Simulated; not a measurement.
# Offsets and T(E) for LiH/LiF, part 2 of 5

Aim: the band alignment of LiH/LiF and what a thin layer of the second crystal passes. The lead is LiH rock salt(001) and the layer set into it LiF rock salt(001), on a common net of side 2.878 Å (+1.5 % and +0.0 % against typed lattice constants near PBE's). Layer spacings come from each crystal relaxed along the normal on that net, and the joins take the mean spacing. The first steps treat the bulk crystals alone. r2SCAN has lattice constants of its own, so the true strain differs.

r2SCAN DFT, plane waves, PAW files (the session's first sound run).

So far. Step 3 (The bulk crystal and its band edges, strain 0, crystal …): The searched edges give 10.0 eV, as on the mesh.

The structure was built from a prototype and need not be the compound's stable phase.

### Step 4. Relaxing along the normal, strain 0.015, crystal LiH rock salt(001)

System of this step: LiH. Symmetry: I4/mmm, No. 139, tetragonal system. The conventional cell has a = 2.878 Å, b = 2.878 Å, c = 3.968 Å, α = 90.00°, β = 90.00°, γ = 90.00°. Nearest to H lie 6 Li at 1.98 to 2.04 Å. Nearest to Li lie 6 H at 1.98 to 2.04 Å. Farther neighbours are not listed.

The crystal is held to the common net and relaxed along the normal.

Input file input.yaml:

```yaml
crystal:
  lattice:
    - [2.878, 0.0, 0.0]
    - [0.0, 2.878, 0.0]
    - [0.0, 0.0, 3.9679253572]
  atoms:
    - { symbol: H, position: [0.0, 0.0, 0.0] }
    - { symbol: Li, position: [0.5, 0.5, 0.0] }
    - { symbol: H, position: [0.5, 0.5, 0.5] }
    - { symbol: Li, position: [0.0, 0.0, 0.5] }
kpoints:
  mp_grid: { grid: [8, 8, 6] }
scf:
  occupations: { method: fixed }
  max_iter: 120
hamiltonian:
  xc: r2scan
output: {}
relax:
  f_tol: 0.01
  max_steps: 40
  cell: { fix: [a, b, angles] }
```

On the command line:

```bash
dft run input.yaml --threads 4 --pin off --max-ram 10240MiB --backend cpu --events-out ev --progress --plain --runs-dir out
```

Numbers of over 12 decimals in the logs are rounded to 6 here.

The log of the run:

```text
[...]
Crystal: 4 atoms, lattice volume = 32.866 Å³
Basis set: ecut = 500 eV, 839 PW (Γ), exchange–correlation on 96×96×120 points (64 copies of the dense FFT grid, shifted against one another)
Bands: 8, of which v1, the nominal top of the filled ones, is band 4 counted from 1 (3 counted from 0)
Symmetry: 32 space group operations
[...]
k-points: 60 of 384
[...]
SCF iter   1: F=—  HF=-443.950002 eV  |F-HF|=—  |Δ(HF+E_count)|=         —  Δρ=3.38e-3  dr2=2.68e-3  dr2_τ=3.94e-3  ethr=1.77e-3  ⟨swp⟩=3.4  Hψ=2694  notcnv=0  defer=105
[...]
SCF iter   6: F=-444.027335 eV  HF=-444.027335 eV  |F-HF|=1.29e-9  |Δ(HF+E_count)|=   1.07e-7  Δρ=9.02e-6  dr2=2.56e-8  dr2_τ=2.57e-10  ethr=1.25e-9  ⟨swp⟩=3.2  Hψ=1213  notcnv=0
SCF 1 converged in 6 iterations: F = -444.027335 eV  dr2 = 2.56e-8
[...]
relax step   1: F+E_penalty+E_count = -444.02733496 eV  Δ(F+E_penalty+E_count) = +0.000e0 eV  max|allowed force component| = 6.706e-31 eV/Å  Δτ_max = 0.0000 Å  P = -0.744 GPa  Ω = 32.866 Å³  fix = [a, b, alpha, beta, gamma]  reactions: a -1.309, b -1.309 GPa  (6 SCF iters, dr2 threshold 1.00e-7 eV, accepted)
Crystal: 4 atoms, lattice volume = 32.960 Å³
[...]
SCF iter   3: F=-444.027467 eV  HF=-444.027467 eV  |F-HF|=1.95e-8  |Δ(HF+E_count)|=   5.88e-7  Δρ=1.45e-5  dr2=4.86e-8  dr2_τ=1.29e-9  ethr=4.65e-9  ⟨swp⟩=2.1  Hψ=1560  notcnv=0
SCF 2 converged in 3 iterations: F = -444.027467 eV  dr2 = 4.86e-8
relax step   2: F+E_penalty+E_count = -444.02746666 eV  Δ(F+E_penalty+E_count) = -1.317e-4 eV  max|allowed force component| = 4.152e-31 eV/Å  Δτ_max = 0.0000 Å  P = -0.849 GPa  Ω = 32.960 Å³  energy of the carried Pulay correction = -2.275e-5 eV  fix = [a, b, alpha, beta, gamma]  reactions: a -1.342, b -1.342 GPa  (3 SCF iters, dr2 threshold 3.72e-7 eV, accepted)
Crystal: 4 atoms, lattice volume = 33.013 Å³
[...]
SCF iter   3: F=-444.027478 eV  HF=-444.027478 eV  |F-HF|=5.98e-9  |Δ(HF+E_count)|=   3.10e-7  Δρ=7.88e-6  dr2=1.52e-8  dr2_τ=3.72e-10  ethr=6.03e-10  ⟨swp⟩=2.1  Hψ=1565  notcnv=0
SCF 3 converged in 3 iterations: F = -444.027478 eV  dr2 = 1.52e-8
relax step   3: F+E_penalty+E_count = -444.02747766 eV  Δ(F+E_penalty+E_count) = -1.100e-5 eV  max|allowed force component| = 4.807e-31 eV/Å  Δτ_max = 0.0000 Å  P = -0.907 GPa  Ω = 33.013 Å³  energy of the carried Pulay correction = -3.554e-5 eV  fix = [a, b, alpha, beta, gamma]  reactions: a -1.362, b -1.362 GPa  (3 SCF iters, dr2 threshold 4.83e-8 eV, accepted)
[...]
SCF iter   4: F=-444.027513 eV  HF=-444.027513 eV  |F-HF|=1.99e-10  |Δ(HF+E_count)|=  9.99e-10  Δρ=3.73e-7  dr2=1.88e-11  dr2_τ=1.56e-12  ethr=1.00e-12  ⟨swp⟩=4.0  Hψ=1308  notcnv=0
SCF 4 converged in 4 iterations: F = -444.027513 eV  dr2 = 1.88e-11
relax step   4: F+E_penalty+E_count = -444.02751299 eV  Δ(F+E_penalty+E_count) = -3.534e-5 eV  max|allowed force component| = 2.850e-31 eV/Å  Δτ_max = 0.0000 Å  P = -0.906 GPa  Ω = 33.013 Å³  fix = [a, b, alpha, beta, gamma]  reactions: a -1.362, b -1.362 GPa  stress off target by 5.56e-3 GPa on what of the cell is left free  SCF on the basis re-selected at this cell (its energy is not comparable with the rows above)  (4 SCF iters)
[...]
SCF converged after 4 iterations
Free energy (F): -444.027513 eV
[...]
Internal energy: -444.027513 eV  (E = F + TS)
E sigma→0 (E₀):  -444.027513 eV
Fermi energy:    0.421879 eV
[...]
--- Stress (GPa, compression-positive) ---
       -1.361513      -0.000000       0.000000
       -0.000000      -1.361513       0.000000
        0.000000       0.000000       0.005563
  P = ⅓ Tr σ = -0.9058 GPa (-9.058 kbar)
--- Relaxed structure (3 steps of the walk, 3 accepted, 1 SCFs on fresh bases) ---
[...]
cell:  # Å, volume = 33.0134 Å³
    - [2.878, 0, 0.0]
    - [0, 2.878, 0.0]
    - [0.0, 0.0, 3.985740]
  atoms:
    - { symbol: H, position: [0, 0, 0.0] }
    - { symbol: Li, position: [0.5, 0.5, 0.0] }
    - { symbol: H, position: [0.5, 0.5, 0.500000] }
    - { symbol: Li, position: [0, 0, 0.500000] }
```

Wall time 2.2 s (4 threads of Intel Xeon Platinum 8259CL at 2.50GHz (Skylake/Cascade Lake), shared host); peak memory 0.38 GiB; 7 s of CPU time.

The steps of the relaxation:

| step | energy less that of the first step (eV) | largest force component (eV/Å) | pressure (GPa) | volume (Å³) |
| --- | --- | --- | --- | --- |
| 1 | 0.0000 | 0.0000 | -0.74 | 32.87 |
| 2 | -0.0001 | 0.0000 | -0.85 | 32.96 |
| 3 | -0.0001 | 0.0000 | -0.91 | 33.01 |
| 4* | -0.0002 | 0.0000 | -0.91 | 33.01 |

Relaxation steps marked * repeat the geometry before them on a plane-wave basis chosen anew for their cell, so energy and pressure can jump there.

The run keeps the 32 symmetry operations that it works with, so distortions that break them were not tested.

| conventional cell, symmetrised | before | after | change |
| --- | --- | --- | --- |
| a (Å) | 2.878 | 2.878 | +0.0 % |
| b (Å) | 2.878 | 2.878 | +0.0 % |
| c (Å) | 3.968 | 3.986 | +0.4 % |
| volume (Å³/atom) | 8.22 | 8.25 | +0.4 % |

Final coordinates:

```xyz
4
Lattice="2.8780 0.0000 0.0000 0.0000 2.8780 0.0000 0.0000 0.0000 3.9857" Properties=species:S:1:pos:R:3 pbc="T T T"
H     0.0000    0.0000    0.0000
Li    1.4390    1.4390    0.0000
H     1.4390    1.4390    1.9929
Li    0.0000    0.0000    1.9929
```

Numbers from this step:

- free energy: -444.0275 eV
- Fermi energy: 0.4219 eV
- pressure: -0.9058 GPa

The cell grew by 0.4 % in volume.

### Step 5. The bulk crystal and its band edges, strain 0.015, crystal LiH rock salt(001)

The band edges of the next crystal.

input.yaml, as its differences from that of step 4:

```diff
@@ -4,3 +4,3 @@
     - [0.0, 2.878, 0.0]
-    - [0.0, 0.0, 3.9679253572]
+    - [0.0, 0.0, 3.9857397577]
   atoms:
@@ -12,2 +12,3 @@
   mp_grid: { grid: [8, 8, 6] }
+  band_path: { path: [VBM, CBM], npoints: 24 }
 scf:
@@ -17,6 +18,7 @@
   xc: r2scan
-output: {}
-relax:
-  f_tol: 0.01
-  max_steps: 40
-  cell: { fix: [a, b, angles] }
+output:
+  eigenvalues: true
+checkpoint:
+  write: LiH.run
+  compress: false
+  write_wavefunctions: false
```

The log of the run:

```text
[...]
Crystal: 4 atoms, lattice volume = 33.013 Å³
Basis set: ecut = 500 eV, 839 PW (Γ), exchange–correlation on 96×96×120 points (64 copies of the dense FFT grid, shifted against one another)
Bands: 8, of which v1, the nominal top of the filled ones, is band 4 counted from 1 (3 counted from 0)
Symmetry: 32 space group operations
[...]
k-points: 60 of 384
[...]
SCF iter   1: F=—  HF=-443.950438 eV  |F-HF|=—  |Δ(HF+E_count)|=         —  Δρ=3.38e-3  dr2=2.68e-3  dr2_τ=3.88e-3  ethr=1.77e-3  ⟨swp⟩=3.4  Hψ=2696  notcnv=0  defer=105
[...]
SCF iter   6: F=-444.027513 eV  HF=-444.027513 eV  |F-HF|=1.08e-9  |Δ(HF+E_count)|=   1.04e-7  Δρ=8.98e-6  dr2=2.55e-8  dr2_τ=2.58e-10  ethr=1.25e-9  ⟨swp⟩=4.0  Hψ=2075  notcnv=0
SCF 1 converged in 6 iterations: F = -444.027513 eV  dr2 = 2.55e-8
[...]
SCF converged after 6 iterations
Free energy (F): -444.027513 eV
[...]
Internal energy: -444.027513 eV  (E = F + TS)
E sigma→0 (E₀):  -444.027513 eV
Fermi energy:    0.422023 eV
[...]
--- Band table (eV; the first three rows and the last of 60) ---
[...]
```

Elapsed: 1.7 s, on 4 threads; peak memory 0.36 GiB; 5.5 s of CPU time.

This step gave:

| Item | Value |
| --- | --- |
| Fermi energy | 0.4220 eV |
| gap on the k-mesh | 3.444 eV |
| gap on path | 3.444 eV, by band count; negative where bands overlap |
| edge places on path | 0, 1.544 1/A along the path |

Electronic bands along the path, in eV, zero at the Fermi level (highest filled level under fixed occupations); v1 is the highest filled band, c1 the lowest empty one:

| point | v2 | v1 | c1 | c2 | c3 |
| --- | --- | --- | --- | --- | --- |
| VBM | -5.54 | 0.00 | 3.73 | 11.26 | 11.26 |
| halfway | -3.96 | -0.28 | 5.75 | 6.03 | 10.88 |
| CBM | -0.16 | -0.16 | 3.44 | 3.44 | 11.52 |

The electronic bands as a text plot (rows in eV, shown from -5.5 to 7.8 only; labels by their first letter):

```
    7.5 |                 +++              ++++
    7.0 |                    ++         +++    +++
    6.4 |                      +++++  ++          ++
    5.8 |                        +++++
    5.3 |                    ++++     +++++         +++
    4.7 |               +++++              ++++        ++
    4.2 |        +++++++                       +++++     ++
    3.6 |++++++++                                   +++++++++++++
    3.1 |
    2.5 |
    2.0 |
    1.4 |
    0.8 |
    0.3 |
   -0.3 |********************************************************
   -0.8 |                                                **
   -1.4 |                                           *****
   -1.9 |                                         **
   -2.5 |                                    *****
   -3.0 |                                  **
   -3.6 |                             *****
   -4.1 |                        *****
   -4.7 |                 *******
   -5.3 |*****************
         V                                                      C
```

The searched edges give 3.44 eV, as on the mesh.

### Step 6. Transmission through the layer, stack LiH 9 / LiF 2, barrier thickness 3.95 Å

This step: r2SCAN DFT, plane waves, PAW files; ballistic transmission by layer matching, the first crystal as both leads.

System of this step: LiH (9) / LiF (2). The cell holds 22 atoms: 9 H, 11 Li and 2 F. Cell: a = 2.878 Å, b = 2.878 Å, c = 21.969 Å, α = 86.2°, β = 86.2°, γ = 90.0°. Regions: 0: LiH, 18 atoms (9 H and 9 Li); 1: LiF, 4 atoms (2 F and 2 Li). The structure's axis is c.

The layer is set into the first crystal, whose middle serves as both leads. T(E) is solved over a window about the lead's gap, at the wavevectors (0, 0) and (0.5, 0.5).

Input file input.yaml:

```yaml
crystal:
  lattice:
    - [2.878, 0.0, 0.0]
    - [0.0, 2.878, 0.0]
    - [1.439, 1.439, 21.8748748061]
  atoms:
    - { symbol: H, position: [0.0, 0.0, 0.0] }
    - { symbol: Li, position: [0.5, 0.5, 0.0] }
    - { symbol: H, position: [0.4544484278, 0.4544484278, 0.0911031444] }
    - { symbol: Li, position: [-0.0455515722, -0.0455515722, 0.0911031444] }
    - { symbol: H, position: [-0.0911031444, -0.0911031444, 0.1822062889] }
    - { symbol: Li, position: [0.4088968556, 0.4088968556, 0.1822062889] }
    - { symbol: H, position: [0.3633452834, 0.3633452834, 0.2733094333] }
    - { symbol: Li, position: [-0.1366547166, -0.1366547166, 0.2733094333] }
    - { symbol: H, position: [-0.1822062889, -0.1822062889, 0.3644125777] }
    - { symbol: Li, position: [0.3177937111, 0.3177937111, 0.3644125777] }
    - { symbol: H, position: [0.2722421389, 0.2722421389, 0.4555157222] }
    - { symbol: Li, position: [-0.2277578611, -0.2277578611, 0.4555157222] }
    - { symbol: H, position: [-0.2733094333, -0.2733094333, 0.5466188666] }
    - { symbol: Li, position: [0.2266905667, 0.2266905667, 0.5466188666] }
    - { symbol: H, position: [0.1811389945, 0.1811389945, 0.637722011] }
    - { symbol: Li, position: [-0.3188610055, -0.3188610055, 0.637722011] }
    - { symbol: H, position: [-0.3644125777, -0.3644125777, 0.7288251554] }
    - { symbol: Li, position: [0.1355874223, 0.1355874223, 0.7288251554] }
    - { symbol: F, position: [0.0903026737, 0.0903026737, 0.8193946527] }
    - { symbol: Li, position: [-0.4096973263, -0.4096973263, 0.8193946527] }
    - { symbol: F, position: [-0.4547152514, -0.4547152514, 0.9094305028] }
    - { symbol: Li, position: [0.0452847486, 0.0452847486, 0.9094305028] }
kpoints:
  mp_grid: { grid: [8, 8, 1] }
scf:
  occupations: { method: fixed }
  max_iter: 120
hamiltonian:
  xc: r2scan
output:
  eigenvalues: true
  transmission:
    leads: [[8, 10]]
    kpoints: [[0.0, 0.0], [0.5, 0.5]]
    e_range: [-1.5, 5.4]
    de: 0.09
  write_potential: true
  write_density: true
  volumetric_format: npy
```

The log of the run:

```text
Warning: crystal.symmetry: narrowed to the stabiliser of the k-point mesh — unitary ops 16 → 4; excluded 12 operations that carry a point of the 8×8×1 mesh (shift [0, 0, 0]) off the mesh (the run samples exactly the mesh kpoints.mp_grid names, as under crystal.symmetry.detect: false, and its converged state has the mesh's symmetry, not the crystal's; ε∞, the Born charges and the force constants of a linear response (`dielectric:` by the response, `phonons.method: dfpt`) are averaged over those of the crystal's operations that the state keeps within a tolerance, where `mesh_tensors`, `unaveraged_element` or `gamma_mean_max_change_ev_ang2` stands beside them; [rest of the remark cut]
[...]
Crystal: 22 atoms, lattice volume = 181.187 Å³
Basis set: ecut = 500 eV, 4627 PW (Γ), exchange–correlation on 96×96×648 points (64 copies of the dense FFT grid, shifted against one another)
Bands: 50, of which v1, the nominal top of the filled ones, is band 28 counted from 1 (27 counted from 0)
Symmetry: 4 space group operations
k-points: 21 of 64
[...]
SCF iter   1: F=—  HF=-4034.269075 eV  |F-HF|=—  |Δ(HF+E_count)|=         —  Δρ=4.79e-3  dr2=4.26e-2  dr2_τ=8.33e-2  ethr=1.77e-3  ⟨swp⟩=4.6  Hψ=3793  notcnv=0  defer=389
[...]
SCF iter   7: F=-4034.687621 eV  HF=-4034.687621 eV  |F-HF|=1.15e-8  |Δ(HF+E_count)|=   3.89e-7  Δρ=3.31e-6  dr2=2.16e-8  dr2_τ=1.97e-10  ethr=1.79e-10  ⟨swp⟩=15.4  Hψ=7107  notcnv=0
SCF 1 converged in 7 iterations: F = -4034.687621 eV  dr2 = 2.16e-8
[...]
transmission: 11 of 60 steps passed
transmission: 19 of 60 steps passed
[...]
transmission: 60 of 60 steps passed
SCF converged after 7 iterations
Free energy (F): -4034.687621 eV
[...]
Internal energy: -4034.687621 eV  (E = F + TS)
E sigma→0 (E₀):  -4034.687621 eV
Fermi energy:    0.973776 eV
[...]
--- Band table (eV; the first three rows and the last of 21) ---
  k-point 0: bands = [... 24 lower, -1.7260, -0.9366, 0.0256, 0.7934, 5.2475, 6.0615, 7.6575, 8.4405, ... 18 higher]
  k-point 1: bands = [... 24 lower, -1.6360, -0.8384, 0.0336, 0.7495, 5.5029, 6.2821, 7.6498, 8.4054, ... 18 higher]
  k-point 2: bands = [... 24 lower, -1.4032, -0.6922, -0.0617, 0.4468, 6.2493, 6.7614, 7.3421, 7.7470, ... 18 higher]
  k-point 20: bands = [... 24 lower, 0.9217, 0.9249, 0.9731, 0.9738, 4.6972, 4.6981, 4.9934, 4.9965, ... 18 higher]
--- Transmission ---
  basis      : 89 plane waves across, 30 finite elements along
  points     : 2, as listed
  energies   : 77 from -1.500000 to 5.340000 eV about the Fermi level, 0.090000 eV apart; the leads are filled to 1.861735 eV, and channels, transmission and decay are at 1.830000 eV
  crystal 0  : H1Li1, at the sites [8, 10], period 1.9929 Å, over 17.94 Å; its Hamiltonian steps by up to 1.2 meV
    offset         : up to 0.0000 Å between an atom of the period and one for which it stands
    channels       : 0.000000e0 a spin
    conductance    : none, the energies end too early or step too widely for 300 K: set another output.transmission.e_range or a lower de, or, where they end at an eighth of basis.ecutwfc, a higher one
    slowest decay  : 0.1916 /Å at (0.0000, 0.0000)
  junction   : crystal 0 to crystal 0, 8.27 to 28.15 Å
    transmission   : 0.000000e0 a spin
[...]
```

Elapsed: 9.5 s, on 4 threads; peak memory 1 GiB.

A gap read on the k-mesh alone can miss the band edges.

Numbers from this step:

| Item | Value |
| --- | --- |
| free energy | -4034.6876 eV |
| Fermi energy | 0.9738 eV |
| gap on the k-mesh | 3.723 eV |
| potential step in the lower lead | 1.2 meV |
| slowest decay in the lead, at its filling level | 0.1916 Å⁻¹ |

One spin. The transmission, mean over the listed wavevectors by energy, zero at the highest filled level on the SCF mesh:

energy (eV), transmission, mean over the listed wavevectors and a bar:
```
    -1.50     0.0045 ####
    -1.23     0.0036 ###
    -1.05     0.0031 ###
    -0.78     0.0024 ##
    -0.60     0.0020 ##
    -0.33     0.0014 #
    -0.06     0.0015 #
     0.03     0.0004 
     0.12     0.0002 
     0.39     0.0000 
     0.66     0.0000 
     0.84     0.0000 
     1.11     0.0000 
     1.29     0.0000 
     1.56     0.0000 
     1.83     0.0000 
     2.01     0.0000 
     2.28     0.0000 
     2.55     0.0000 
     2.73     0.0000 
     3.00     0.0000 
     3.18     0.0000 
     3.45     0.0000 
     3.72     0.0000 
     3.90     0.0001 
     4.17     0.0078 #######
     4.44     0.0141 ############
     4.62     0.0180 ###############
     4.89     0.0239 ####################
     5.07     0.0283 ########################
     5.34     0.0359 ##############################
```

Lower lead, k parallel (0, 0); values up to 1.5 1/Å, a degenerate pair printed once or twice; energies at which all values exceed this have no row. The Im kz of the slowest decaying states by energy, zero at the highest filled level on the SCF mesh:

| energy (eV) | decay 1 (Å⁻¹) | decay 2 (Å⁻¹) | decay 3 (Å⁻¹) |
| --- | --- | --- | --- |
| -1.50 | - | - | - |
| -1.23 | - | - | - |
| -1.05 | - | - | - |
| -0.78 | - | - | - |
| -0.60 | - | - | - |
| -0.33 | - | - | - |
| -0.06 | - | - | - |
| 0.03 | - | - | - |
| 0.12 | - | - | - |
| 0.39 | 0.0944 | - | - |
| 0.66 | 0.135 | - | - |
| 0.84 | 0.153 | - | - |
| 1.11 | 0.172 | - | - |
| 1.29 | 0.180 | - | - |
| 1.56 | 0.188 | - | - |
| 1.83 | 0.192 | - | - |
| 2.01 | 0.192 | - | - |
| 2.28 | 0.188 | - | - |
| 2.55 | 0.181 | - | - |
| 2.73 | 0.174 | 1.50 | - |
| 3.00 | 0.159 | 1.47 | - |
| 3.18 | 0.147 | 1.46 | - |
| 3.45 | 0.121 | 1.43 | - |
| 3.72 | 0.0803 | 1.41 | 1.41 |
| 3.90 | 0.0205 | 1.39 | - |
| 4.17 | 1.37 | - | - |
| 4.44 | 1.34 | - | - |
| 4.62 | 1.33 | - | - |
| 4.89 | 1.30 | - | - |
| 5.07 | 1.28 | - | - |
| 5.34 | 1.25 | - | - |

Lower lead, k parallel (0, 0). Re kz of states that move upwards, channel 1 against energy, zero at the highest filled level on the SCF mesh:

| energy (eV) | Re kz of states that move upwards, channel 1 (Å⁻¹) |
| --- | --- |
| -1.50 | 1.21 |
| -1.32 | 1.24 |
| -1.14 | 1.27 |
| -0.96 | 1.30 |
| -0.78 | 1.33 |
| -0.60 | 1.36 |
| -0.42 | 1.39 |
| -0.24 | 1.43 |
| -0.06 | 1.47 |
| 0.03 | 1.49 |
| 0.12 | 1.52 |
| 0.39 | - |
| 0.57 | - |
| 0.75 | - |
| 0.93 | - |
| 1.11 | - |
| 1.29 | - |
| 1.47 | - |
| 1.65 | - |
| 1.83 | - |
| 2.01 | - |
| 2.19 | - |
| 2.37 | - |
| 2.55 | - |
| 2.73 | - |
| 2.91 | - |
| 3.09 | - |
| 3.27 | - |
| 3.45 | - |
| 3.72 | - |
| 3.90 | - |
| 4.08 | -1.50 |
| 4.26 | -1.46 |
| 4.44 | -1.43 |
| 4.62 | -1.41 |
| 4.80 | -1.38 |
| 4.98 | -1.36 |
| 5.16 | -1.34 |
| 5.34 | -1.32 |

Lower lead, k parallel (0.5, 0.5); values up to 1.5 1/Å, a degenerate pair printed once or twice; energies at which all values exceed this have no row. The Im kz of the slowest decaying states by energy, zero at the highest filled level on the SCF mesh:

| energy (eV) | decay 1 (Å⁻¹) | decay 2 (Å⁻¹) | decay 3 (Å⁻¹) |
| --- | --- | --- | --- |
| -1.5000 | 0.877 | 1.14 | - |
| -1.2300 | 0.812 | 1.11 | - |
| -0.9600 | 0.731 | 1.08 | - |
| -0.7800 | 0.664 | 1.06 | - |
| -0.5100 | 0.523 | 1.03 | 1.03 |
| -0.2400 | 0.205 | 0.994 | - |
| 0.0300 | 0.119 | 0.119 | 0.959 |
| 0.2100 | 0.406 | 0.406 | 0.935 |
| 0.4800 | 0.559 | 0.897 | - |
| 0.7500 | 0.644 | 0.858 | - |
| 1.0200 | 0.700 | 0.700 | 0.816 |
| 1.2900 | 0.741 | 0.773 | - |
| 1.4700 | 0.743 | 0.763 | - |
| 1.7400 | 0.695 | 0.789 | - |
| 2.0100 | 0.643 | 0.810 | - |
| 2.2800 | 0.587 | 0.826 | - |
| 2.4600 | 0.546 | 0.835 | - |
| 2.7300 | 0.479 | 0.845 | - |
| 3.0000 | 0.400 | 0.853 | - |
| 3.2700 | 0.301 | 0.859 | - |
| 3.5400 | 0.146 | 0.863 | - |
| 3.7200 | 0.865 | - | - |
| 3.9900 | 0.866 | - | - |
| 4.2600 | 0.866 | - | - |
| 4.5300 | 0.865 | - | - |
| 4.7100 | 0.863 | - | - |
| 4.9800 | 0.860 | - | - |
| 5.2500 | 0.856 | - | - |

At the listed wavevectors the lead's channels close after +0.12 eV and open again at +3.63 eV (grid energies). Its valence band reaches above the zero since the cell's top filled level lies under the lead's edge, as confinement in a finite cell can make it. At +3.83 eV, 0.2 eV over the upper of these grid energies, the mean transmission is 8.5e-5, and at -0.08 eV it is 0.0017. In the worse lead the potential repeats within 1.2 meV, which the program lets pass.

(Continued in part 3 of 5.)

[Logs are printed without paths, hosts, clocks, repeated set-up lines and the standing remarks that a program may print on its own settings, such as how far it seeks lower states.]

[Hosts, paths, dates, database ids (printed as entryN), source tags and the programs' standing remarks are cut or masked in the printed files.]
